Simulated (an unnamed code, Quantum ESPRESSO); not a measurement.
# CaF2, fluorite type, strained in the (001) plane: the gap on the mesh at a withheld member of a series

How the rows were computed: Quantum ESPRESSO 7.5, PBE, GBRV ultrasoft. The cubic cell is relaxed first; each member is held at its strain in the plane while the axis along [001] relaxes. pwcond (ikind = 0) gives the complex bands along [001] at three points across. Fixed occupations. The series steps biaxial strain in the plane.

```tsv
biaxial strain in the plane	gap on the mesh (eV)
-4 %	7.250
-3 %	7.250
-2 %	7.230
-1 %	7.191
0 %	7.137
1 %	6.993
3 %	6.687
4 %	6.529
```

One more run was made and is withheld. What is the gap on the mesh at 2 %?

**Fit.** The rows at 1 % and 3 % give a slope of (6.687 − (6.993))/(3 − (1)) = −0.153, so a straight line gives 6.840 eV. A parabola through these and the row at 0 % gives 6.843 eV.

What the calculation gave: 6.842 eV. The line misses by −0.002 and the parabola by +0.001 eV. Both misses are under 5 % of the step from the nearer row.

**Limits.** Atoms keep their symmetric sites, so polar or tilted distortions are left out; semilocal gaps and decay constants are too small; no spin-orbit coupling; three points across.

Wall times in the study that this comes from, which may hold more runs than are used here (PBE, CaF2, 6 atoms), all on 4 MPI ranks of Arm Neoverse V1, shared host:

| program | run | k-mesh | cutoff | runs | wall time |
| --- | --- | --- | --- | --- | --- |
| Quantum ESPRESSO's pw.x | cell relaxation | 6×6×6 | 50 Ry | 9 | 48 s to 1.8 min each |
| Quantum ESPRESSO's pw.x | SCF | 6×6×6 | 40 Ry | 9 | 12 to 14 s each |
| Quantum ESPRESSO's pwcond.x | complex bands | – | – | 9 | 3 to 3.8 min each |

Each time is that of one step. Some steps read the files of earlier runs, which need not all be listed here.

[Logs are printed without paths, hosts, clocks, repeated set-up lines and the standing remarks that a program may print on its own settings, such as how far it seeks lower states.]
